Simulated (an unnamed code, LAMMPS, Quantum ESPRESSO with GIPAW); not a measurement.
# 29Si and 7Li NMR of a model of thiosilicate glass, part 2 of 3

LAMMPS, the unnamed code and Quantum ESPRESSO with GIPAW; PBE.

So far. Step 1 (A classical quench): After the quench: O replaced by S; the volume is scaled by 1.9.

## 3. Field gradients

Quadrupolar couplings follow from the ground-state density, with its shape near the nuclei restored by PAW, so they come from a single point.

This step: DFT, PBE, plane waves, PAW, scalar-relativistic, field gradients; PAW set soft_1, on the relaxed atoms.

Contents of input.yaml:

```yaml
crystal:
  lattice:
    - [8.54582086, -0.33292657, 0.3667819]
    - [-0.33292657, 8.50179235, 0.20509458]
    - [0.3667819, 0.20509458, 8.09259448]
  atoms:
    - { symbol: Si, position: [0.42915572, 0.49719505, 0.10080446] }
    - { symbol: Si, position: [0.14840897, 0.7107812, 0.37495582] }
[... 19 atom lines left out ...]
    - { symbol: S, position: [0.18170535, 0.91433155, 0.51354819] }
    - { symbol: S, position: [0.63676886, 0.65408336, 1.05142207] }
    - { symbol: S, position: [0.77595258, 0.47121603, 0.70961224] }
    - { symbol: S, position: [0.90528963, 0.38978995, 0.1294954] }
    - { symbol: S, position: [0.45210669, 0.13851172, 0.73504977] }
    - { symbol: S, position: [1.00313758, 0.75310883, 0.88533935] }
  symmetry: { detect: false }
kpoints:
  mp_grid: { grid: [2, 2, 2] }
scf:
  occupations: { method: fixed }
hamiltonian:
  xc: pbe
  pseudopotentials: { kind: paw, frozen_core: stored, paw: { folder: soft_1 } }
output:
  forces: true
  stress: true
  efg: { quadrupole_moments_barn: { Li: -0.0401, S: -0.0694 } }
  write_density: true
  write_potential: true
  elf: true
  volumetric_format: npy
```

The run is started by

```console
dft run input.yaml --threads 4 --pin off --max-ram 16384MiB --backend cpu --events-out ev --progress --plain --runs-dir out
```

The program printed:

```text
[... set-up, SCF cycles and energies left out ...]
--- PAW observables at the nuclei: V_zz in 10²¹ V/m², potentials from the cell's mean, atoms counted from 1 ---
  atom   1  Si V_zz =    +2.572874   η = 0.4794   by run symmetry: not_imposed
            electrostatic potential = -1354.251512 V   contact ρ = none
  atom   2  Si V_zz =    -1.323473   η = 0.2654   by run symmetry: not_imposed
            electrostatic potential = -1354.171533 V   contact ρ = none
  atom   3  Si V_zz =    +1.360263   η = 0.3816   by run symmetry: not_imposed
            electrostatic potential = -1354.191792 V   contact ρ = none
  atom   4  Si V_zz =    -3.023491   η = 0.7002   by run symmetry: not_imposed
            electrostatic potential = -1355.004112 V   contact ρ = none
  atom   5  Si V_zz =    +0.738666   η = 0.6797   by run symmetry: not_imposed
            electrostatic potential = -1354.197719 V   contact ρ = none
  atom   6  Si V_zz =    +1.005437   η = 0.1951   by run symmetry: not_imposed
            electrostatic potential = -1353.958490 V   contact ρ = none
  atom   7  Si V_zz =    +0.786258   η = 0.9410   by run symmetry: not_imposed
            electrostatic potential = -1353.649755 V   contact ρ = none
  atom   8  Si V_zz =    -1.643752   η = 0.4225   by run symmetry: not_imposed
            electrostatic potential = -1354.395043 V   contact ρ = none
  atom   9  Li V_zz =    -0.157031   η = 0.5493   by run symmetry: not_imposed   C_q = +0.1523 MHz
            electrostatic potential = -166.649249 V   contact ρ = none
  atom  10  Li V_zz =    +0.122472   η = 0.9768   by run symmetry: not_imposed   C_q = -0.1188 MHz
            electrostatic potential = -166.505025 V   contact ρ = none
  atom  11  S  V_zz =   -14.173452   η = 0.8126   by run symmetry: not_imposed   C_q = +23.7842 MHz
            electrostatic potential = -1630.183924 V   contact ρ = none
  atom  12  S  V_zz =   -14.693919   η = 0.8604   by run symmetry: not_imposed   C_q = +24.6576 MHz
            electrostatic potential = -1630.272188 V   contact ρ = none
  atom  13  S  V_zz =   -15.405336   η = 0.6563   by run symmetry: not_imposed   C_q = +25.8515 MHz
            electrostatic potential = -1630.106721 V   contact ρ = none
  atom  14  S  V_zz =   -13.879591   η = 0.9587   by run symmetry: not_imposed   C_q = +23.2911 MHz
            electrostatic potential = -1630.528384 V   contact ρ = none
  atom  15  S  V_zz =   -16.264307   η = 0.6364   by run symmetry: not_imposed   C_q = +27.2929 MHz
            electrostatic potential = -1630.441197 V   contact ρ = none
  atom  16  S  V_zz =   -14.228021   η = 0.8917   by run symmetry: not_imposed   C_q = +23.8758 MHz
            electrostatic potential = -1630.431510 V   contact ρ = none
  atom  17  S  V_zz =   +10.232492   η = 0.1926   by run symmetry: not_imposed   C_q = -17.1710 MHz
            electrostatic potential = -1631.856756 V   contact ρ = none
  atom  18  S  V_zz =   -14.132386   η = 0.9466   by run symmetry: not_imposed   C_q = +23.7153 MHz
            electrostatic potential = -1630.417656 V   contact ρ = none
  atom  19  S  V_zz =   +11.454104   η = 0.9125   by run symmetry: not_imposed   C_q = -19.2210 MHz
            electrostatic potential = -1631.133602 V   contact ρ = none
  atom  20  S  V_zz =   +14.106052   η = 0.9109   by run symmetry: not_imposed   C_q = -23.6711 MHz
            electrostatic potential = -1630.272814 V   contact ρ = none
  atom  21  S  V_zz =   -14.159001   η = 0.8280   by run symmetry: not_imposed   C_q = +23.7600 MHz
            electrostatic potential = -1630.434353 V   contact ρ = none
  atom  22  S  V_zz =   -13.105326   η = 0.8692   by run symmetry: not_imposed   C_q = +21.9918 MHz
            electrostatic potential = -1630.644809 V   contact ρ = none
  atom  23  S  V_zz =   -13.671932   η = 0.6754   by run symmetry: not_imposed   C_q = +22.9427 MHz
            electrostatic potential = -1630.486471 V   contact ρ = none
  atom  24  S  V_zz =   -14.038794   η = 0.7296   by run symmetry: not_imposed   C_q = +23.5583 MHz
            electrostatic potential = -1630.296845 V   contact ρ = none
  atom  25  S  V_zz =   -15.201123   η = 0.7517   by run symmetry: not_imposed   C_q = +25.5088 MHz
            electrostatic potential = -1630.754436 V   contact ρ = none
  atom  26  S  V_zz =   +12.319672   η = 0.9958   by run symmetry: not_imposed   C_q = -20.6735 MHz
            electrostatic potential = -1630.463647 V   contact ρ = none
  atom  27  S  V_zz =   -14.287063   η = 0.8217   by run symmetry: not_imposed   C_q = +23.9749 MHz
            electrostatic potential = -1630.351357 V   contact ρ = none
--- Band table (eV; the first three rows and the last of 8) ---
[...]
```

Wall time 10 s (4 threads of Arm Neoverse V2, shared host); peak memory 1.5 GiB.

The largest coupling is 27.3 MHz, on S15 (bridging Si-S-Si).

Electrostatic potential energy in the ac plane at fractional y = 0.914, with atoms of Si and Li and S within 0.2 Å of it. With pseudopotentials it is smooth inside the atoms' cores, unlike the true potential.

Values in eV, 12 rows by 16 columns, each cell a mean:
```
  0   5   8   9   9   8   5 -10 -28 -12   5   7   6   6   3  -2
  6   7   8   9   9   8   7   0 -10  -3   6   8   9   9   8   7
  9   9   9   9   8   8   7   7   6   7   8   9   9   9   9   9
  9   9   8   8   7   2  -5  -2   5   8   8   7   7   8   9   9
  9   4 -10 -11   0 -14 -26 -25  -7   6   6   1  -1   4   7   9
  7  -9 -31 -31 -17 -10 -26 -26  -9   5   4 -11 -19  -1   6   8
  8   0 -21 -26  -8   3  -1  -4  -5  -3   4   2  -2   4   7   9
  8   7   5   5   7   8   8   0 -25 -30  -6   7   7   7   8   8
  7   8   8   8   9   9   9   6  -9 -17  -1   8   8   7   6   6
 -3   4   6   8   9   9   9   9   8   7   8   9   8   5  -3 -10
-26  -3   5   7   9   9   8   8   8   8   8   7   6   0 -24 -19
-25  -2   6   8   9   8   6   2  -2   3   7   5   3   1 -18 -25
```
Columns run along a (8.6 Å; values clipped at the 3rd and 97th percentile), rows up along c (8.1 Å). Atoms in or near the plane, at fractional coordinates: Si at (0.42, 0.57), Si at (0.96, 0.08), Li at (0.52, 0.93), S at (0.18, 0.51).

Valence density in the ac plane at fractional y = 0.914, with atoms of Si and Li and S within 0.2 Å of it. It is the smooth field of the valence electrons, not physical close to the nuclei.

Values in e/Å³, 12 rows by 16 columns, each cell a mean:
```
0.3 0.1 0.1 0.0 0.0 0.0 0.0 0.8 4.6 0.9 0.1 0.1 0.2 0.2 0.2 0.3
0.1 0.1 0.0 0.0 0.0 0.0 0.0 0.2 1.0 0.3 0.0 0.0 0.0 0.0 0.1 0.1
0.1 0.1 0.0 0.0 0.0 0.0 0.1 0.1 0.1 0.1 0.0 0.0 0.0 0.0 0.0 0.1
0.0 0.1 0.1 0.1 0.1 0.1 0.2 0.3 0.3 0.2 0.1 0.0 0.0 0.0 0.0 0.0
0.1 0.4 0.8 0.7 0.5 0.4 0.2 0.3 0.4 0.2 0.1 0.1 0.1 0.0 0.0 0.0
0.1 0.7 0.9 0.7 1.0 0.6 0.3 0.3 0.4 0.2 0.1 0.8 1.6 0.1 0.0 0.0
0.1 0.4 0.9 1.0 0.7 0.3 0.3 0.5 0.7 0.6 0.3 0.2 0.2 0.1 0.1 0.1
0.1 0.1 0.3 0.3 0.2 0.1 0.1 0.5 1.0 1.1 0.7 0.2 0.1 0.1 0.1 0.1
0.1 0.1 0.1 0.1 0.0 0.0 0.1 0.3 0.7 0.9 0.5 0.2 0.1 0.1 0.2 0.2
0.3 0.2 0.1 0.1 0.1 0.0 0.0 0.1 0.2 0.2 0.1 0.1 0.1 0.1 0.3 0.3
0.3 0.3 0.3 0.2 0.1 0.1 0.0 0.0 0.0 0.1 0.1 0.2 0.3 0.3 0.3 0.2
0.3 0.3 0.2 0.1 0.1 0.0 0.0 0.0 0.1 0.1 0.1 0.3 0.4 0.4 0.4 0.2
```
Columns run along a (8.6 Å), rows up along c (8.1 Å). Atoms in or near the plane, at fractional coordinates: Si at (0.42, 0.57), Si at (0.96, 0.08), Li at (0.52, 0.93), S at (0.18, 0.51).

## 4. The SCF step for GIPAW

The magnetic response is built on the occupied wave functions of its own program, converged tightly since errors pass straight into the currents.

A patched development version of Quantum ESPRESSO. The PAW files were made with ld1.x from the pslibrary 1.0.0 recipes, with GIPAW reconstruction switched on.

Contents of run_scf.py:

```
from ase import Atoms
from ase.calculators.espresso import Espresso, EspressoProfile

atoms = Atoms(
    ['Si', 'Si', 'Si', 'Si', 'Si', 'Si', 'Si', 'Si', 'Li', 'Li', 'S', 'S', 'S', 'S', 'S', 'S', 'S', 'S', 'S', 'S', 'S', 'S', 'S', 'S', 'S', 'S', 'S'],
    cell=[
        [8.54582086, -0.33292657, 0.36678190],
        [-0.33292657, 8.50179235, 0.20509458],
        [0.36678190, 0.20509458, 8.09259448],
    ],
    scaled_positions=[
        [0.42915572, 0.49719505, 0.10080446],
        [0.14840897, 0.71078120, 0.37495582],
        [0.96155941, 0.35041277, 0.59238996],
        [0.42373318, 0.93746169, 0.57341230],
        [0.24047002, 0.19923679, 0.87235920],
        [0.96421760, 0.91136802, 0.08185421],
        [0.71215394, 0.20617845, 0.23457369],
        [0.83745124, 0.54922294, 0.94693706],
        [0.74869105, 0.86929134, 0.53084540],
        [0.52141554, 0.89685437, 0.93401655],
        [0.17206010, 0.48192516, 0.49040082],
        [0.17641722, 0.06080284, 0.10489147],
        [-0.08506045, 0.75867023, 0.30842034],
        [0.03969708, 0.16228004, 0.73939392],
        [0.76859176, 0.04258568, 0.02793617],
        [0.32115465, 0.71293669, 0.17015006],
        [0.51164422, 0.74797863, 0.68886670],
        [0.83118580, 0.17441991, 0.46126907],
        [0.56827135, -0.02771966, 0.34196697],
        [0.47157634, 0.28973326, 0.24213169],
        [0.28340257, 0.44536316, 0.90443611],
        [0.18170535, 0.91433155, 0.51354819],
        [0.63676886, 0.65408336, 1.05142207],
        [0.77595258, 0.47121603, 0.70961224],
        [0.90528963, 0.38978995, 0.12949540],
        [0.45210669, 0.13851172, 0.73504977],
        [1.00313758, 0.75310883, 0.88533935],
    ],
    pbc=True,
)
atoms.calc = Espresso(
    profile=EspressoProfile(command='mpirun -np 4 pw.x -nk 2', pseudo_dir='./'),
    pseudopotentials={
        'Si': 'Si.pbe-n-kjpaw_psl.1.0.0-gipaw.UPF',
        'Li': 'Li.pbe-sl-kjpaw_psl.1.0.0-gipaw.UPF',
        'S': 'S.pbe-n-kjpaw_psl.1.0.0-gipaw.UPF',
    },
    input_data={
        'control': {'calculation': 'scf', 'prefix': 'x', 'outdir': './tmp/'},
        'system': {'ecutwfc': 50, 'ecutrho': 330, 'nbnd': 70, 'nosym': True},
        'electrons': {'conv_thr': 1.0e-09, 'mixing_beta': 0.7, 'electron_maxstep': 100},
    },
    kpts=(2, 2, 2),
    koffset=(1, 1, 1),
)
print('energy', atoms.get_potential_energy(), 'eV')
```

The run is started by

```console
python run_scf.py
```

The program printed:

```text
Warning: card &CELL ignored
Warning: card &FCP ignored
Warning: card &RISM ignored

     bravais-lattice index     =            0
     lattice parameter (alat)  =      16.1764  a.u.
     unit-cell volume          =    3951.2545 (a.u.)^3
     number of atoms/cell      =           27
     number of atomic types    =            3
     number of electrons       =       140.00
     number of Kohn-Sham states=           70
     kinetic-energy cutoff     =      50.0000  Ry
     charge density cutoff     =     330.0000  Ry
     scf convergence threshold =      1.0E-09
     mixing beta               =       0.7000
     number of iterations used =            8  plain     mixing
     Exchange-correlation= SLA-PW-PBX-PBC
                           (   1   4   3   4   0   0   0)
[...]
Si                4.00    28.08500     Si( 1.00)
     Li                3.00     6.94000     Li( 1.00)
     S                 6.00    32.06000     S ( 1.00)

     No symmetry found
[...]
number of k points=     4
[...]
Dense  grid:   400125 G-vectors     FFT dimensions: (  96,  96,  90)

     Smooth grid:   188761 G-vectors     FFT dimensions: (  75,  75,  72)

     Initial potential from superposition of free atoms

     starting charge     139.9858, renormalised to     140.0000
     Starting wfcs are  110 randomized atomic wfcs

     Self-consistent Calculation

     iteration #  1     ecut=    50.00 Ry     beta= 0.70
     Davidson diagonalization with overlap
     ethr =  1.00E-02,  avg # of iterations =  2.0

     Threshold (ethr) on eigenvalues was too large:
     Diagonalizing with lowered threshold

     Davidson diagonalization with overlap
     ethr =  9.03E-04,  avg # of iterations =  2.0

     total energy              =   -1531.55057508 Ry
     estimated scf accuracy    <       1.19276939 Ry

     iteration #  2     ecut=    50.00 Ry     beta= 0.70
     Davidson diagonalization with overlap
     ethr =  8.52E-04,  avg # of iterations =  6.0

     total energy              =   -1531.79119535 Ry
     estimated scf accuracy    <       0.83187524 Ry

     iteration #  3     ecut=    50.00 Ry     beta= 0.70
     Davidson diagonalization with overlap
     ethr =  5.94E-04,  avg # of iterations =  3.8

     total energy              =   -1531.96971871 Ry
     estimated scf accuracy    <       0.06117000 Ry

     iteration #  4     ecut=    50.00 Ry     beta= 0.70
     Davidson diagonalization with overlap
     ethr =  4.37E-05,  avg # of iterations =  3.0

     total energy              =   -1531.99305856 Ry
     estimated scf accuracy    <       0.01080962 Ry

     iteration #  5     ecut=    50.00 Ry     beta= 0.70
     Davidson diagonalization with overlap
     ethr =  7.72E-06,  avg # of iterations =  3.8

     total energy              =   -1531.99539979 Ry
     estimated scf accuracy    <       0.00269451 Ry

     iteration #  6     ecut=    50.00 Ry     beta= 0.70
[...]
total energy              =   -1531.99600600 Ry
     estimated scf accuracy    <       0.00030827 Ry

[...]
total energy              =   -1531.99622554 Ry
[...]
iteration # 12     ecut=    50.00 Ry     beta= 0.70
     Davidson diagonalization with overlap
     ethr =  4.37E-11,  avg # of iterations =  5.2

     total energy              =   -1531.99622557 Ry
     estimated scf accuracy    <          5.9E-09 Ry

     iteration # 13     ecut=    50.00 Ry     beta= 0.70
     Davidson diagonalization with overlap
     ethr =  4.20E-12,  avg # of iterations =  5.0

     total energy              =   -1531.99622557 Ry
     estimated scf accuracy    <          2.5E-09 Ry

     iteration # 14     ecut=    50.00 Ry     beta= 0.70
     Davidson diagonalization with overlap
     ethr =  1.81E-12,  avg # of iterations =  2.0

     End of self-consistent calculation
     [one-electron energies left out]

!    total energy              =   -1531.99622557 Ry
     total all-electron energy =    -18244.482123 Ry
     estimated scf accuracy    <          4.5E-10 Ry

     The total energy is the sum of the following terms:
     one-electron contribution =     -44.02605519 Ry
     hartree contribution      =      84.37830784 Ry
     xc contribution           =    -143.77547741 Ry
     ewald contribution        =    -359.87985868 Ry
     one-center paw contrib.   =   -1068.69314213 Ry

     convergence has been achieved in  14 iterations
[...]
JOB DONE.
```

(Part 2 of 3 ends here.)

[Banner, clock, file and message-heading lines were taken out of the pw.x and gipaw.x logs.]

[Logs are printed without paths, hosts, clocks, repeated set-up lines and the standing remarks that a program may print on its own settings, such as how far it seeks lower states.]

[Hosts, paths, dates, database ids (printed as entryN), source tags and the programs' standing remarks are cut or masked in the printed files.]

[Where a shifted k mesh is named, it is that of the shielding runs; field gradients and relaxations by the unnamed code can have run on the unshifted mesh.]

[This study's Quantum ESPRESSO runs used a patched development version (8.0dev).]
